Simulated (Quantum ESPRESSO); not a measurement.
# 1T-BiTeI, 1 layer: a series in biaxial strain, part 5 of 7

Aim: how the results for 1T-BiTeI, 1 layer change with biaxial strain.

Quantum ESPRESSO 7.5; plane-wave DFT, PBE, GBRV ultrasoft pseudopotentials.

So far. Step 3 (Relaxing the ions, -4 %): The relaxation lowers the energy by 14 meV an atom. Step 6 (Band structure, -4 %): Along this path the valence top lies between K and Γ and the conduction bottom at Γ.

## 7. Relaxing the ions, -3 %

m1.relax.in

```
&control
  prefix = 'm1.relax'
  outdir = './out'
  pseudo_dir = './pseudo'
  nstep = 40
  forc_conv_thr = 0.0003
  calculation = 'relax'
  tstress = .true.
/
&system
  ibrav = 0
  nat = 3
  ntyp = 3
  ecutwfc = 50
  ecutrho = 250
  occupations = 'smearing'
  smearing = 'fd'
  degauss = 0.002
/
&electrons
  conv_thr = 1e-09
  mixing_beta = 0.4
  electron_maxstep = 120
  mixing_mode = 'plain'
/
&ions
/
ATOMIC_SPECIES
  I   126.9045  i_pbe_v1.uspp.F.UPF
  Bi  208.9804  bi_pbe_v1.uspp.F.UPF
  Te  127.6000  te_pbe_v1.uspp.F.UPF
CELL_PARAMETERS angstrom
  4.28797658449000 0.00000000000000 0.00000000000000
  -2.14398829273000 3.71349665305000 0.00000000000000
  0.00000000000000 0.00000000000000 18.22564813900000
ATOMIC_POSITIONS crystal
  I   0.666666666700 0.333333333300 0.394419875900
  Bi  0.000000000000 0.000000000000 0.507959079600
  Te  0.333333333300 0.666666666700 0.601584607600
K_POINTS automatic
  12 12 1 0 0 0
```

The run is started by

```sh
$ OMP_NUM_THREADS=1 mpirun -n 4 pw.x -nk 4 -in m1.relax.in > m1.relax.out
```

What it wrote:

```text
[banner, memory and clock lines left out]
Program PWSCF v.7.5 starts
[...]
Message from routine setup:
[...]
number of electrons       =        28.00
     number of Kohn-Sham states=           18
     kinetic-energy cutoff     =      50.0000  Ry
     charge density cutoff     =     250.0000  Ry
[...]
number of k points=    19  Fermi-Dirac smearing, width (Ry)=  0.0020
[...]
Dense  grid:   130763 G-vectors     FFT dimensions: (  45,  45, 180)
[...]
negative rho (up, down):  4.061E-02 0.000E+00
     Starting wfcs are   17 randomized atomic wfcs +    1 random wfcs
[...]
negative rho (up, down):  3.876E-02 0.000E+00
[...]
estimated scf accuracy    <       0.36340031 Ry
[...]
negative rho (up, down):  3.898E-02 0.000E+00
[...]
estimated scf accuracy    <       0.66500117 Ry
[...]
negative rho (up, down):  3.898E-02 0.000E+00
[...]
estimated scf accuracy    <       0.08831342 Ry
[...]
negative rho (up, down):  3.899E-02 0.000E+00
[...]
estimated scf accuracy    <       0.00471544 Ry
[...]
negative rho (up, down):  3.912E-02 0.000E+00
[...]
estimated scf accuracy    <       0.00065599 Ry
[...]
negative rho (up, down):  3.913E-02 0.000E+00
[...]
estimated scf accuracy    <       0.00033611 Ry
[...]
negative rho (up, down):  3.914E-02 0.000E+00
[...]
estimated scf accuracy    <       0.00002616 Ry
[...]
negative rho (up, down):  3.914E-02 0.000E+00
[...]
estimated scf accuracy    <       0.00000926 Ry
[...]
negative rho (up, down):  3.913E-02 0.000E+00
[...]
estimated scf accuracy    <       0.00000027 Ry
[...]
negative rho (up, down):  3.913E-02 0.000E+00
[...]
estimated scf accuracy    <       0.00000013 Ry
[...]
negative rho (up, down):  3.913E-02 0.000E+00
[...]
estimated scf accuracy    <       0.00000002 Ry
[...]
negative rho (up, down):  3.913E-02 0.000E+00
[...]
the Fermi energy is    -0.3742 ev
!    total energy              =    -277.50156088 Ry
     estimated scf accuracy    <          7.9E-10 Ry
     smearing contrib. (-TS)   =      -0.00000000 Ry
     internal energy E=F+TS    =    -277.50156088 Ry
[...]
one-electron contribution =    -591.93222563 Ry
     hartree contribution      =     302.43223621 Ry
     xc contribution           =    -127.46456730 Ry
     ewald contribution        =     139.46299584 Ry
     convergence has been achieved in  12 iterations
     negative rho (up, down):  3.913E-02 0.000E+00
[...]
Total force =     0.021888     Total SCF correction =     0.000091
[...]
negative rho (up, down):  3.913E-02 0.000E+00
[...]
negative rho (up, down):  3.977E-02 0.000E+00
[...]
negative rho (up, down):  3.978E-02 0.000E+00
[...]
estimated scf accuracy    <       0.00002023 Ry
[...]
negative rho (up, down):  3.978E-02 0.000E+00
[...]
estimated scf accuracy    <       0.00009478 Ry
[...]
negative rho (up, down):  3.978E-02 0.000E+00
[...]
estimated scf accuracy    <       0.00000071 Ry
[...]
negative rho (up, down):  3.979E-02 0.000E+00
[...]
estimated scf accuracy    <       0.00000019 Ry
[...]
negative rho (up, down):  3.979E-02 0.000E+00
[...]
estimated scf accuracy    <       0.00000002 Ry
[...]
negative rho (up, down):  3.979E-02 0.000E+00
[...]
estimated scf accuracy    <          2.7E-09 Ry
[...]
negative rho (up, down):  3.979E-02 0.000E+00
[...]
the Fermi energy is    -0.3563 ev
!    total energy              =    -277.50199692 Ry
     estimated scf accuracy    <          2.1E-10 Ry
     smearing contrib. (-TS)   =      -0.00000000 Ry
     internal energy E=F+TS    =    -277.50199692 Ry
[...]
one-electron contribution =    -590.84388773 Ry
     hartree contribution      =     301.88957746 Ry
     xc contribution           =    -127.45833870 Ry
     ewald contribution        =     138.91065205 Ry
     convergence has been achieved in   7 iterations
     negative rho (up, down):  3.979E-02 0.000E+00
[...]
Total force =     0.018084     Total SCF correction =     0.000034
[...]
negative rho (up, down):  3.979E-02 0.000E+00
[...]
WARNING: bfgs curvature condition failed, Theta= 0.975
[...]
negative rho (up, down):  4.032E-02 0.000E+00
[...]
negative rho (up, down):  4.032E-02 0.000E+00
[...]
estimated scf accuracy    <       0.00001968 Ry
[...]
negative rho (up, down):  4.032E-02 0.000E+00
[...]
estimated scf accuracy    <       0.00008470 Ry
[...]
negative rho (up, down):  4.033E-02 0.000E+00
[...]
estimated scf accuracy    <       0.00000114 Ry
[...]
negative rho (up, down):  4.033E-02 0.000E+00
[...]
estimated scf accuracy    <       0.00000030 Ry
[...]
negative rho (up, down):  4.033E-02 0.000E+00
[...]
estimated scf accuracy    <       0.00000002 Ry
[...]
negative rho (up, down):  4.033E-02 0.000E+00
[...]
estimated scf accuracy    <          3.2E-09 Ry
[...]
negative rho (up, down):  4.033E-02 0.000E+00
[...]
estimated scf accuracy    <          2.6E-10 Ry
[...]
negative rho (up, down):  4.033E-02 0.000E+00
[...]
the Fermi energy is    -0.3383 ev
!    total energy              =    -277.50239420 Ry
     estimated scf accuracy    <          2.9E-11 Ry
     smearing contrib. (-TS)   =      -0.00000000 Ry
     internal energy E=F+TS    =    -277.50239420 Ry
[...]
one-electron contribution =    -589.55140000 Ry
     hartree contribution      =     301.24455982 Ry
     xc contribution           =    -127.45128233 Ry
     ewald contribution        =     138.25572830 Ry
     convergence has been achieved in   8 iterations
     negative rho (up, down):  4.033E-02 0.000E+00
[...]
Total force =     0.014399     Total SCF correction =     0.000007
[...]
negative rho (up, down):  4.033E-02 0.000E+00
[...]
negative rho (up, down):  4.080E-02 0.000E+00
[...]
negative rho (up, down):  4.080E-02 0.000E+00
[...]
estimated scf accuracy    <       0.00003492 Ry
[...]
negative rho (up, down):  4.080E-02 0.000E+00
[...]
estimated scf accuracy    <       0.00012770 Ry
[...]
negative rho (up, down):  4.080E-02 0.000E+00
[...]
estimated scf accuracy    <       0.00000327 Ry
[...]
negative rho (up, down):  4.080E-02 0.000E+00
[...]
estimated scf accuracy    <       0.00000047 Ry
[...]
negative rho (up, down):  4.080E-02 0.000E+00
[...]
estimated scf accuracy    <       0.00000007 Ry
[...]
negative rho (up, down):  4.080E-02 0.000E+00
[...]
estimated scf accuracy    <       0.00015397 Ry
[...]
negative rho (up, down):  4.102E-02 0.000E+00
[...]
estimated scf accuracy    <       0.00002177 Ry
[...]
negative rho (up, down):  4.101E-02 0.000E+00
[...]
estimated scf accuracy    <       0.00000214 Ry
[...]
negative rho (up, down):  4.101E-02 0.000E+00
[...]
estimated scf accuracy    <       0.00000019 Ry
[...]
negative rho (up, down):  4.101E-02 0.000E+00
[...]
estimated scf accuracy    <       0.00000002 Ry
[...]
negative rho (up, down):  4.101E-02 0.000E+00
[...]
estimated scf accuracy    <          1.9E-09 Ry
[...]
negative rho (up, down):  4.101E-02 0.000E+00
[...]
estimated scf accuracy    <          1.1E-10 Ry
[...]
negative rho (up, down):  4.101E-02 0.000E+00
[...]
the Fermi energy is    -0.7509 ev
!    total energy              =    -277.50318498 Ry
     estimated scf accuracy    <          2.6E-11 Ry
     smearing contrib. (-TS)   =      -0.00000000 Ry
     internal energy E=F+TS    =    -277.50318498 Ry
[...]
one-electron contribution =    -584.11312807 Ry
     hartree contribution      =     298.52533098 Ry
     xc contribution           =    -127.42370834 Ry
     ewald contribution        =     135.50832045 Ry
     convergence has been achieved in   9 iterations
     negative rho (up, down):  4.101E-02 0.000E+00
[...]
Total force =     0.006369     Total SCF correction =     0.000011
[...]
negative rho (up, down):  4.101E-02 0.000E+00
[...]
negative rho (up, down):  4.067E-02 0.000E+00
[...]
negative rho (up, down):  4.065E-02 0.000E+00
[...]
estimated scf accuracy    <       0.00000791 Ry
[...]
negative rho (up, down):  4.065E-02 0.000E+00
[...]
estimated scf accuracy    <       0.00000415 Ry
[...]
negative rho (up, down):  4.065E-02 0.000E+00
[...]
estimated scf accuracy    <       0.00000115 Ry
[...]
negative rho (up, down):  4.064E-02 0.000E+00
[...]
estimated scf accuracy    <       0.00000055 Ry
[...]
negative rho (up, down):  4.064E-02 0.000E+00
[...]
estimated scf accuracy    <       0.00000001 Ry
[...]
negative rho (up, down):  4.064E-02 0.000E+00
[...]
estimated scf accuracy    <          1.9E-09 Ry
[...]
negative rho (up, down):  4.064E-02 0.000E+00
[...]
estimated scf accuracy    <          2.5E-10 Ry
[...]
negative rho (up, down):  4.064E-02 0.000E+00
[...]
the Fermi energy is    -0.7467 ev
!    total energy              =    -277.50323941 Ry
     estimated scf accuracy    <          2.4E-11 Ry
     smearing contrib. (-TS)   =      -0.00000000 Ry
     internal energy E=F+TS    =    -277.50323941 Ry
[...]
one-electron contribution =    -582.95941815 Ry
     hartree contribution      =     297.94668852 Ry
     xc contribution           =    -127.41861486 Ry
     ewald contribution        =     134.92810507 Ry
     convergence has been achieved in   8 iterations
     negative rho (up, down):  4.064E-02 0.000E+00
[...]
Total force =     0.005246     Total SCF correction =     0.000019
[...]
negative rho (up, down):  4.064E-02 0.000E+00
[...]
negative rho (up, down):  3.989E-02 0.000E+00
[...]
negative rho (up, down):  3.987E-02 0.000E+00
[...]
estimated scf accuracy    <       0.00001079 Ry
[...]
negative rho (up, down):  3.987E-02 0.000E+00
[...]
estimated scf accuracy    <       0.00003452 Ry
[...]
negative rho (up, down):  3.987E-02 0.000E+00
[...]
estimated scf accuracy    <       0.00000240 Ry
[...]
negative rho (up, down):  3.986E-02 0.000E+00
[...]
estimated scf accuracy    <       0.00000011 Ry
[...]
negative rho (up, down):  3.986E-02 0.000E+00
[...]
estimated scf accuracy    <       0.00000002 Ry
[...]
negative rho (up, down):  3.986E-02 0.000E+00
[...]
estimated scf accuracy    <          1.1E-09 Ry
[...]
negative rho (up, down):  3.986E-02 0.000E+00
[...]
estimated scf accuracy    <          3.8E-10 Ry
[...]
negative rho (up, down):  3.986E-02 0.000E+00
[...]
estimated scf accuracy    <          6.2E-11 Ry
[...]
negative rho (up, down):  3.986E-02 0.000E+00
[...]
the Fermi energy is    -0.7509 ev
!    total energy              =    -277.50327613 Ry
     estimated scf accuracy    <          3.7E-12 Ry
     smearing contrib. (-TS)   =      -0.00000000 Ry
     internal energy E=F+TS    =    -277.50327613 Ry
[...]
one-electron contribution =    -582.19045641 Ry
     hartree contribution      =     297.55940246 Ry
     xc contribution           =    -127.41586770 Ry
     ewald contribution        =     134.54364552 Ry
     convergence has been achieved in   9 iterations
     negative rho (up, down):  3.986E-02 0.000E+00
[...]
Total force =     0.002912     Total SCF correction =     0.000004
[...]
negative rho (up, down):  3.986E-02 0.000E+00
[...]
negative rho (up, down):  3.924E-02 0.000E+00
[...]
negative rho (up, down):  3.923E-02 0.000E+00
[...]
estimated scf accuracy    <       0.00000617 Ry
[...]
negative rho (up, down):  3.923E-02 0.000E+00
[...]
estimated scf accuracy    <       0.00003265 Ry
[...]
negative rho (up, down):  3.922E-02 0.000E+00
[...]
estimated scf accuracy    <       0.00000026 Ry
[...]
negative rho (up, down):  3.922E-02 0.000E+00
[...]
estimated scf accuracy    <       0.00000003 Ry
[...]
negative rho (up, down):  3.922E-02 0.000E+00
[...]
estimated scf accuracy    <          4.2E-09 Ry
[...]
negative rho (up, down):  3.922E-02 0.000E+00
[...]
estimated scf accuracy    <          3.9E-10 Ry
[...]
negative rho (up, down):  3.922E-02 0.000E+00
[...]
estimated scf accuracy    <          2.2E-11 Ry
[...]
negative rho (up, down):  3.922E-02 0.000E+00
[...]
the Fermi energy is    -0.7583 ev
!    total energy              =    -277.50328828 Ry
     estimated scf accuracy    <          3.0E-12 Ry
     smearing contrib. (-TS)   =      -0.00000000 Ry
     internal energy E=F+TS    =    -277.50328828 Ry
[...]
one-electron contribution =    -582.07949079 Ry
     hartree contribution      =     297.50204085 Ry
     xc contribution           =    -127.41608569 Ry
     ewald contribution        =     134.49024735 Ry
     convergence has been achieved in   8 iterations
     negative rho (up, down):  3.922E-02 0.000E+00
[...]
Total force =     0.000739     Total SCF correction =     0.000002
[...]
negative rho (up, down):  3.922E-02 0.000E+00
[...]
negative rho (up, down):  3.910E-02 0.000E+00
[...]
negative rho (up, down):  3.910E-02 0.000E+00
[...]
estimated scf accuracy    <       0.00000045 Ry
[...]
negative rho (up, down):  3.910E-02 0.000E+00
[...]
estimated scf accuracy    <       0.00000243 Ry
[...]
negative rho (up, down):  3.910E-02 0.000E+00
[...]
estimated scf accuracy    <       0.00000001 Ry
[...]
negative rho (up, down):  3.910E-02 0.000E+00
[...]
estimated scf accuracy    <          1.7E-09 Ry
[...]
negative rho (up, down):  3.910E-02 0.000E+00
[...]
estimated scf accuracy    <          3.6E-10 Ry
[...]
negative rho (up, down):  3.910E-02 0.000E+00
[...]
estimated scf accuracy    <          6.1E-11 Ry
[...]
negative rho (up, down):  3.910E-02 0.000E+00
[...]
the Fermi energy is    -0.7610 ev
!    total energy              =    -277.50328941 Ry
     estimated scf accuracy    <          5.2E-12 Ry
     smearing contrib. (-TS)   =      -0.00000000 Ry
     internal energy E=F+TS    =    -277.50328941 Ry
[...]
one-electron contribution =    -582.21189797 Ry
     hartree contribution      =     297.56795718 Ry
     xc contribution           =    -127.41687293 Ry
     ewald contribution        =     134.55752431 Ry
     convergence has been achieved in   7 iterations
     negative rho (up, down):  3.910E-02 0.000E+00
[...]
Total force =     0.000094     Total SCF correction =     0.000004
[...]
negative rho (up, down):  3.910E-02 0.000E+00
[...]
```

Elapsed: 4.2 min, on 4 MPI ranks of Arm Neoverse V1, shared host; peak memory 0.9 GiB.

Step by step:

| step | energy less that of the first step (eV) | largest force (eV/Å) |
| --- | --- | --- |
| 1 | 0.0000 | 0.4548 |
| 2 | -0.0059 | 0.3665 |
| 3 | -0.0113 | 0.2757 |
| 4 | -0.0174 | 0.1970 |
| 5 | -0.0221 | 0.1239 |
| 6 | -0.0228 | 0.1099 |
| 7 | -0.0233 | 0.0595 |
| 8 | -0.0235 | 0.0143 |
| 9 | -0.0235 | 0.0018 |

The atoms that moved most (Å):

| atom | dx | dy | dz | length |
| --- | --- | --- | --- | --- |
| Te3 | 0.000 | 0.000 | 0.065 | 0.065 |
| I1 | 0.000 | 0.000 | -0.064 | 0.064 |

Final coordinates:

```
I Bi Te
1.0
     4.28798    0.00000    0.00000
    -2.14399    3.71350    0.00000
     0.00000    0.00000   18.22565
I Bi Te
1 1 1
Direct
  0.66667 0.33333 0.39089
  0.00000 0.00000 0.50794
  0.33333 0.66667 0.60514
```

The relaxation lowers the energy by 8 meV an atom.

This step gave:

```
free energy  : -3775.6246 eV
Fermi energy : -0.761 eV
```

## 8. Self-consistent run, -3 %

m1.scf.in

```
&control
  prefix = 'm1.scf'
  outdir = './out'
  pseudo_dir = './pseudo'
  calculation = 'scf'
  tprnfor = .true.
  tefield = .true.
  dipfield = .true.
/
&system
  ibrav = 0
  nat = 3
  ntyp = 3
  ecutwfc = 40
  ecutrho = 200
  occupations = 'smearing'
  smearing = 'fd'
  degauss = 0.002
  edir = 3
  emaxpos = 0.97
  eopreg = 0.04
  eamp = 0.0
  nbnd = 18
/
&electrons
  conv_thr = 1e-09
  mixing_beta = 0.4
  electron_maxstep = 120
  mixing_mode = 'plain'
/
ATOMIC_SPECIES
  I   126.9045  i_pbe_v1.uspp.F.UPF
  Bi  208.9804  bi_pbe_v1.uspp.F.UPF
  Te  127.6000  te_pbe_v1.uspp.F.UPF
CELL_PARAMETERS angstrom
  4.28797658449000 0.00000000000000 0.00000000000000
  -2.14398829273000 3.71349665305000 0.00000000000000
  0.00000000000000 0.00000000000000 18.22564813900000
ATOMIC_POSITIONS crystal
  I   0.666666666700 0.333333333300 0.390888110500
  Bi  0.000000000000 0.000000000000 0.507937835600
  Te  0.333333333300 0.666666666700 0.605137616900
K_POINTS automatic
  12 12 1 0 0 0
```

The run is started by

```sh
$ OMP_NUM_THREADS=1 mpirun -n 4 pw.x -nk 4 -in m1.scf.in > m1.scf.out
```

What it wrote:

```text
[banner, memory and clock lines left out]
Program PWSCF v.7.5 starts
[...]
number of electrons       =        28.00
     number of Kohn-Sham states=           18
     kinetic-energy cutoff     =      40.0000  Ry
     charge density cutoff     =     200.0000  Ry
[...]
number of k points=    74  Fermi-Dirac smearing, width (Ry)=  0.0020
[...]
Dense  grid:    93647 G-vectors     FFT dimensions: (  40,  40, 160)
[...]
negative rho (up, down):  4.591E-02 0.000E+00
[...]
Starting wfcs are   17 randomized atomic wfcs +    1 random wfcs
[...]
negative rho (up, down):  4.392E-02 0.000E+00
[...]
estimated scf accuracy    <       0.51732109 Ry
[...]
negative rho (up, down):  4.423E-02 0.000E+00
[...]
estimated scf accuracy    <       3.71240256 Ry
[...]
negative rho (up, down):  4.402E-02 0.000E+00
[...]
estimated scf accuracy    <       0.08608517 Ry
[...]
negative rho (up, down):  4.434E-02 0.000E+00
[...]
estimated scf accuracy    <       0.00161811 Ry
[...]
negative rho (up, down):  4.445E-02 0.000E+00
[...]
estimated scf accuracy    <       0.00027917 Ry
[...]
negative rho (up, down):  4.448E-02 0.000E+00
[...]
estimated scf accuracy    <       0.00012525 Ry
[...]
negative rho (up, down):  4.446E-02 0.000E+00
[...]
estimated scf accuracy    <       0.00000491 Ry
[...]
negative rho (up, down):  4.446E-02 0.000E+00
[...]
estimated scf accuracy    <       0.00000090 Ry
[...]
negative rho (up, down):  4.445E-02 0.000E+00
[...]
estimated scf accuracy    <       0.00000015 Ry
[...]
negative rho (up, down):  4.445E-02 0.000E+00
[...]
estimated scf accuracy    <       0.00000004 Ry
[...]
negative rho (up, down):  4.445E-02 0.000E+00
[...]
Total length         33.0638 bohr
[...]
estimated scf accuracy    <          3.5E-09 Ry
[...]
negative rho (up, down):  4.445E-02 0.000E+00
[...]
Computed dipole along edir(3) :
        Dipole                0.0734 Ry au,          0.1866 Debye
        Dipole field          0.0005 Ry au,
        Potential amp.       -0.0312 Ry
        Total length         33.0638 bohr
[...]
the Fermi energy is    -0.7752 ev
!    total energy              =    -277.50187165 Ry
     estimated scf accuracy    <          9.4E-10 Ry
     smearing contrib. (-TS)   =      -0.00000000 Ry
     internal energy E=F+TS    =    -277.50187165 Ry
[...]
one-electron contribution =    -582.20888413 Ry
     hartree contribution      =     297.56558552 Ry
     xc contribution           =    -127.41613194 Ry
     ewald contribution        =     134.55752431 Ry
     electric field correction =       0.00003459 Ry
     convergence has been achieved in  12 iterations
     negative rho (up, down):  4.445E-02 0.000E+00
[...]
Total force =     0.000446     Total SCF correction =     0.000148
[...]
```

It took 75 s on 4 MPI ranks; peak memory 0.79 GiB; 5 min of CPU time.

Read from the output:

```
free energy                          : -3775.6053 eV
Fermi energy                         : -0.7752 eV
dipole along the normal              : 0.03885 e·Å
valence top, on the run's zero       : -1.359 eV
conduction bottom, on the run's zero : 0.3770 eV
gap by band count                    : 1.736 eV
```

[end of part 5 of 7]

[Logs are printed without paths, hosts, clocks, repeated set-up lines and the standing remarks that a program may print on its own settings, such as how far it seeks lower states.]

[Hosts, paths, dates, database ids (printed as entryN), source tags and the programs' standing remarks are cut or masked in the printed files.]

[Maps of the electrostatic potential energy from the unnamed code leave out the sawtooth potential of an applied field or a dipole correction, so their vacuum need not be flat; planar profiles and work functions include it.]
